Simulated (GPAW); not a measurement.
# Core-hole calculation of the O K edge in fluorite (ZrO2)₁₋ₓ(TiO2)ₓ at x = 0

Aim: the O K edge in fluorite (ZrO2)₁₋ₓ(TiO2)ₓ at x = 0, one member of a composition series.

Program: GPAW 26.7.0. Level of theory: X-ray absorption from dipole matrix elements to empty bands, plane-wave PAW PBE. Results are calculated unless marked as measured.

## (1) Set-up

The structure is cubic, space group Fm-3m (No. 225). The conventional cell has a = 5.090 Å, b = 5.090 Å, c = 5.090 Å, α = 90.00°, β = 90.00°, γ = 90.00°. Zr has 8 O at 2.20 Å nearest. O has 4 Zr at 2.20 Å nearest. 24-atom fluorite cell, 0 of 8 Zr sites taken by Ti at random, lattice constants typed for the ends and interpolated (Vegard). Farther neighbours and most contacts between anions are not listed.

Structure file:

```xyz
24
Lattice="10.1800 0.0000 0.0000 0.0000 5.0900 0.0000 0.0000 0.0000 5.0900" Properties=species:S:1:pos:R:3 pbc="T T T"
Zr    0.0000    0.0000    0.0000
O     1.2725    1.2725    1.2725
O     3.8175    3.8175    3.8175
Zr    0.0000    2.5450    2.5450
O     1.2725    3.8175    3.8175
O     3.8175    1.2725    1.2725
Zr    2.5450    0.0000    2.5450
O     3.8175    1.2725    3.8175
O     1.2725    3.8175    1.2725
Zr    2.5450    2.5450    0.0000
O     3.8175    3.8175    1.2725
O     1.2725    1.2725    3.8175
Zr    5.0900    0.0000    0.0000
O     6.3625    1.2725    1.2725
O     8.9075    3.8175    3.8175
Zr    5.0900    2.5450    2.5450
O     6.3625    3.8175    3.8175
O     8.9075    1.2725    1.2725
Zr    7.6350    0.0000    2.5450
O     8.9075    1.2725    3.8175
O     6.3625    3.8175    1.2725
Zr    7.6350    2.5450    0.0000
O     8.9075    3.8175    1.2725
O     6.3625    1.2725    3.8175
```

## (2) Ground state of the crystal

A plain self-consistent run shows whether there is a gap, which decides the set-up of the core-hole run.

Contents of scf.py:

```python
import numpy as np
from ase import Atoms
from ase.parallel import parprint, paropen
from gpaw import GPAW, PW, FermiDirac, Mixer, MixerDif, setup_paths
from gpaw.test import gen
setup_paths.insert(0, '.')
gen('O', name='nch1s', xcname='PBE', corehole=(1, 0, 0), write_xml=True)
from gpaw.mpi import world
world.barrier()

atoms = Atoms('ZrO2ZrO2ZrO2ZrO2ZrO2ZrO2ZrO2ZrO2',
    cell=[[10.18, 0, 0],
     [0, 5.09, 0],
     [0, 0, 5.09]],
    scaled_positions=[[0, 0, 0],
     [0.125, 0.25, 0.25],
     [0.375, 0.75, 0.75],
     [0, 0.5, 0.5],
     [0.125, 0.75, 0.75],
     [0.375, 0.25, 0.25],
     [0.25, 0, 0.5],
     [0.375, 0.25, 0.75],
     [0.125, 0.75, 0.25],
     [0.25, 0.5, 0],
     [0.375, 0.75, 0.25],
     [0.125, 0.25, 0.75],
     [0.5, 0, 0],
     [0.625, 0.25, 0.25],
     [0.875, 0.75, 0.75],
     [0.5, 0.5, 0.5],
     [0.625, 0.75, 0.75],
     [0.875, 0.25, 0.25],
     [0.75, 0, 0.5],
     [0.875, 0.25, 0.75],
     [0.625, 0.75, 0.25],
     [0.75, 0.5, 0],
     [0.875, 0.75, 0.25],
     [0.625, 0.25, 0.75]],
    pbc=True)
atoms.calc = calc = GPAW(legacy_gpaw=True, mode=PW(500, force_complex_dtype=True), xc='PBE', setups={1: 'nch1s'},
    kpts={'size': (3, 5, 5), 'gamma': True}, occupations=FermiDirac(0.05),
    charge=0, mixer=Mixer(0.1, 5, 50), maxiter=150,
    convergence={'density': 0.0001, 'eigenstates': 1e-6}, txt='scf.txt')
energy = atoms.get_potential_energy() + calc.get_reference_energy()
ef = calc.get_fermi_level()
out = dict(energy=energy, fermi=ef, forces=atoms.get_forces().tolist())
parprint(f'all-electron energy {energy:.4f} eV, Fermi level {ef:.4f} eV')
ev = np.array([[calc.get_eigenvalues(k, s) for k in range(len(calc.get_ibz_k_points()))] for s in range(calc.get_number_of_spins())])
out['homo'], out['lumo'], out['counts'] = ev[ev < ef].max(), ev[ev > ef].min(), sorted(set((ev < ef).sum((0, 2)).tolist()))
out['filled'] = (ev[:, 0] < ef).sum(1).tolist()
import json
with paropen('out.json', 'w') as f:
    json.dump(out, f)
```

Command:

```console
$ OMP_NUM_THREADS=1 mpirun -n 4 gpaw python scf.py
```

Numbers of over 12 decimals in the logs are rounded to 6 here.

Log:

```text
Input parameters:
  convergence: {density: 0.0001,
                eigenstates: 1e-06}
  kpts: {gamma: True,
         size: (3, 5, 5)}
  maxiter: 150
  mixer: {backend: pulay,
          beta: 0.1,
          method: separate,
          nmaxold: 5,
          weight: 50}
  mode: {ecut: 500.0,
         force_complex_dtype: True,
         name: pw}
  occupations: {fixmagmom: False,
                name: fermi-dirac,
                width: 0.05}
  setups: {1: nch1s}
  xc: PBE

Initialize ...

[... PAW data sets ...]

Reference energy: -815802.206814  # eV

Spin-paired calculation

[... convergence settings ...]
Symmetries present (total): 2
  [... symmetry matrices ...]

75 k-points: 3 x 5 x 5 Monkhorst-Pack grid
24 k-points in the irreducible part of the Brillouin zone
       k-points in crystal coordinates                weights
   0:     0.00000000    0.00000000    0.00000000          1/75
   1:     0.00000000    0.20000000   -0.20000000          2/75
   2:     0.00000000    0.20000000    0.00000000          4/75
   3:     0.00000000    0.20000000    0.20000000          2/75
   4:     0.00000000    0.40000000   -0.40000000          2/75
   5:     0.00000000    0.40000000   -0.20000000          4/75
   6:     0.00000000    0.40000000    0.00000000          4/75
   7:     0.00000000    0.40000000    0.20000000          4/75
   8:     0.00000000    0.40000000    0.40000000          2/75
   9:     0.33333333   -0.40000000   -0.40000000          2/75
          ...
  23:     0.33333333    0.40000000    0.40000000          2/75

Wave functions: Plane wave expansion
  Cutoff energy: 500.000 eV
  Number of coefficients (min, max): 6674, 6769
  Pulay-stress correction: 0.000000 eV/Ang^3 (de/decut=0.000000)
  Using FFTW library
  Wavefunction extrapolation:
    Improved wavefunction reuse through dual PAW basis

Occupation numbers: Fermi-Dirac:
  width: 0.0500  # eV

Eigensolver
   Davidson(niter=2)

Densities:
  Coarse grid: 54*27*27 grid
  Fine grid: 108*54*54 grid
  Total Charge: 0.000000

Density mixing:
  Method: separate
  Backend: pulay
  Linear mixing parameter: 0.1
  old densities: 5
  Width of damping distribution: 1.1
  Damping of long wavelength oscillations: 50

[... Hamiltonian set-up ...]
Number of atoms: 24
Number of atomic orbitals: 168
Number of bands in calculation: 120
Number of valence electrons: 192
Bands to converge: occupied

... initialized

Initializing position-dependent things.

Density initialized from atomic densities
Creating initial wave functions:
  120 bands from LCAO basis set

Positions:
   0 Zr     0.000000    0.000000    0.000000    ( 0.0000,  0.0000,  0.0000)
   1 O      1.272500    1.272500    1.272500    ( 0.0000,  0.0000,  0.0000)
   2 O      3.817500    3.817500    3.817500    ( 0.0000,  0.0000,  0.0000)
   3 Zr     0.000000    2.545000    2.545000    ( 0.0000,  0.0000,  0.0000)
   4 O      1.272500    3.817500    3.817500    ( 0.0000,  0.0000,  0.0000)
   5 O      3.817500    1.272500    1.272500    ( 0.0000,  0.0000,  0.0000)
   6 Zr     2.545000    0.000000    2.545000    ( 0.0000,  0.0000,  0.0000)
[...]
21 Zr     7.635000    2.545000    0.000000    ( 0.0000,  0.0000,  0.0000)
  22 O      8.907500    3.817500    1.272500    ( 0.0000,  0.0000,  0.0000)
  23 O      6.362500    1.272500    3.817500    ( 0.0000,  0.0000,  0.0000)

Unit cell:
           periodic     x           y           z      points  spacing
  1. axis:    yes   10.180000    0.000000    0.000000    54     0.1885
  2. axis:    yes    0.000000    5.090000    0.000000    27     0.1885
  3. axis:    yes    0.000000    0.000000    5.090000    27     0.1885

  Lengths:  10.180000   5.090000   5.090000
  Angles:   90.000000  90.000000  90.000000

Effective grid spacing dv^(1/3) = 0.1885

iter:   1  -247.724426
iter:   2  -231.562366   -0.39  -0.88
iter:   3  -216.575582   +0.31  -0.98
iter:   4  -217.192558   -1.30  -1.36
iter:   5  -219.412328   -0.80  -1.41
iter:   6  -217.715970   -0.46  -1.54
iter:   7  -217.628744   -1.62  -1.90
iter:   8  -217.160044   -1.97  -1.92
iter:   9  -217.161898   -2.83  -2.32
iter:  10  -217.166654c  -3.72  -2.38
iter:  11  -217.135089c  -2.74  -2.40
iter:  12  -217.134926c  -2.57  -2.81
iter:  13  -217.133623c  -3.96  -3.08
iter:  14  -217.134935c  -4.18  -3.21
iter:  15  -217.132391c  -3.78  -3.04
iter:  16  -217.132539c  -5.57  -3.76
iter:  17  -217.132563c  -6.26c -3.67
iter:  18  -217.132486c  -5.74  -3.64
iter:  19  -217.132461c  -5.82  -3.79
iter:  20  -217.132458c  -5.46  -3.95
iter:  21  -217.132460c  -6.76c -4.14c

Converged after 21 iterations.

Dipole moment: (0.000000, 0.000000, 0.000000) |e|*Ang

Energy contributions relative to reference atoms: (reference = -815802.206814)

Kinetic:       +155.642553
Potential:     -179.507680
External:        +0.000000
XC:            -194.888015
Entropy (-ST):   -0.000000
Local:           +1.620682
SIC:             +0.000000
--------------------------
Free energy:   -217.132460
Extrapolated:  -217.132460

Showing only first 2 kpts
 Kpt  Band  Eigenvalues  Occupancy
  0    94      8.15248    2.00000
  0    95      8.15248    2.00000
  0    96     11.51047    0.00000
  0    97     11.51048    0.00000

  1    94      7.66845    2.00000
  1    95      7.96779    2.00000
  1    96     11.79390    0.00000
  1    97     12.06966    0.00000

Fermi level: 9.66832

Gap: 3.358 eV
Transition (v -> c):
  (s=0, k=0, n=95, [0.00, 0.00, 0.00]) -> (s=0, k=0, n=96, [0.00, 0.00, 0.00])
No difference between direct/indirect transitions

Forces in eV/Ang:
  0 Zr   -0.00000   -0.00000   -0.00000
  1 O     0.00739    0.00739    0.00739
  2 O    -0.00739   -0.00739   -0.00739
  3 Zr   -0.00000    0.00000    0.00000
  4 O     0.00739   -0.00739   -0.00739
  5 O    -0.00739    0.00739    0.00739
  6 Zr    0.00000    0.00000   -0.00000
[...]
21 Zr   -0.00000   -0.00000    0.00000
 22 O    -0.00739   -0.00739    0.00739
 23 O     0.00739    0.00739   -0.00739
Scalar-relativistic atomic PBE calculation for O (Oxygen, Z=8)
Core hole in 1s state (1s occupation: 2.0)
300 radial gridpoints.
|------------------------------------------------|
|------------------------------------------------|
[... the atom generator's iteration count ...]

Energy contributions:
-------------------------
Kinetic:      +74.889487
XC:            -8.275248
Potential:   -141.614183
-------------------------
Total:        -74.999944

state      eigenvalue         ekin         rmax
-----------------------------------------------
1s^2.0 :   -18.913699    29.145489        0.129
2s^2.0 :    -0.880545     3.220963        0.871
2p^4.0 :    -0.331818     2.539146        0.819
-----------------------------------------------
(units: Bohr and Hartree)

Generating PAW setup
Kinetic energy of the core from tauc = 58.337696
Cutoffs:
rc(s)=1.300
rc(p)=1.130
rc(d)=1.170
rc(vbar)=1.300
rc(comp)=1.260
rc(nct)=1.300

Kinetic energy of the core states: 58.290978
Charge: 0.0
Core electrons: 2.0
Valence electrons: 6.0
Pseudo-core charge: 0.000736
Shape function alpha=6.299
Pseudo-electron charge 5.680117
state    eigenvalue         norm
--------------------------------
2s(2) :    -0.880545     1.081993
*s    :     0.119455
2p(4) :    -0.331818     0.878848
*p    :     0.668182
*d    :     0.000000
--------------------------------

Diagonalizing with gridspacing h=0.050

state   all-electron     PAW
-------------------------------
2s:      -0.880545    -0.881653
2p:      -0.331818    -0.335594
*d:                    0.049820
*f:                    0.077145
-------------------------------
all-electron energy -816019.3393 eV, Fermi level 9.6683 eV
```

Elapsed: 2.4 min, on 4 MPI ranks of AMD EPYC 9B14 (Zen 4), shared host; peak memory 0.5 GiB; 9.4 min of CPU time.

The mesh shows a gap of 3.36 eV. The excited electron is kept all the same, so that all members of the series, with or without a gap, are treated alike.

## (3) Reference energy of the cell

The photon energy needs a difference of total energies, so the cell and mesh of the coming hole run are first run without a hole.

scf.py: that of step 2 with these lines changed.

```diff
@@ -40,3 +40,3 @@
 atoms.calc = calc = GPAW(legacy_gpaw=True, mode=PW(500, force_complex_dtype=True), xc='PBE', setups={1: 'nch1s'},
-    kpts={'size': (3, 5, 5), 'gamma': True}, occupations=FermiDirac(0.05),
+    kpts={'size': (2, 4, 4), 'gamma': True}, occupations=FermiDirac(0.02),
     charge=0, mixer=Mixer(0.1, 5, 50), maxiter=150,
```

Log:

```text
Input parameters:
  convergence: {density: 0.0001,
                eigenstates: 1e-06}
  kpts: {gamma: True,
         size: (2, 4, 4)}
  maxiter: 150
  mixer: {backend: pulay,
          beta: 0.1,
          method: separate,
          nmaxold: 5,
          weight: 50}
  mode: {ecut: 500.0,
         force_complex_dtype: True,
         name: pw}
  occupations: {fixmagmom: False,
                name: fermi-dirac,
[...]
2s(2) :    -0.880545     1.081993
*s    :     0.119455
2p(4) :    -0.331818     0.878848
*p    :     0.668182
*d    :     0.000000
--------------------------------

Diagonalizing with gridspacing h=0.050

state   all-electron     PAW
-------------------------------
2s:      -0.880545    -0.881653
2p:      -0.331818    -0.335594
*d:                    0.049820
*f:                    0.077145
-------------------------------
all-electron energy -816019.2800 eV, Fermi level 8.9665 eV
[key lines of the parts left out:]
Converged after 22 iterations.
Dipole moment: (-0.000000, 0.000000, 0.000000) |e|*Ang
Free energy:   -217.073227
Fermi level: 8.96652
```

The job ended after 99 s (4 MPI ranks; peak memory 0.44 GiB).

Reference energy: -816019.280 eV with the cores included.

[end of part 1 of 2]

[Banner, clock and machine lines of the logs are left out without a mark of their own.]

[Logs are printed without paths, hosts, clocks, repeated set-up lines and the standing remarks that a program may print on its own settings, such as how far it seeks lower states.]

[Hosts, paths, dates, database ids (printed as entryN), source tags and the programs' standing remarks are cut or masked in the printed files.]

[Lists of maxima count a maximum above −3 eV only where it reaches 4 % of the highest in the window and stands out from its surroundings by 2 % of it (1.5 % where it reaches 55 %); shoulders and weaker maxima are passed over, and of the rest the first, up to two pre-edge ones and the few strongest are named.]
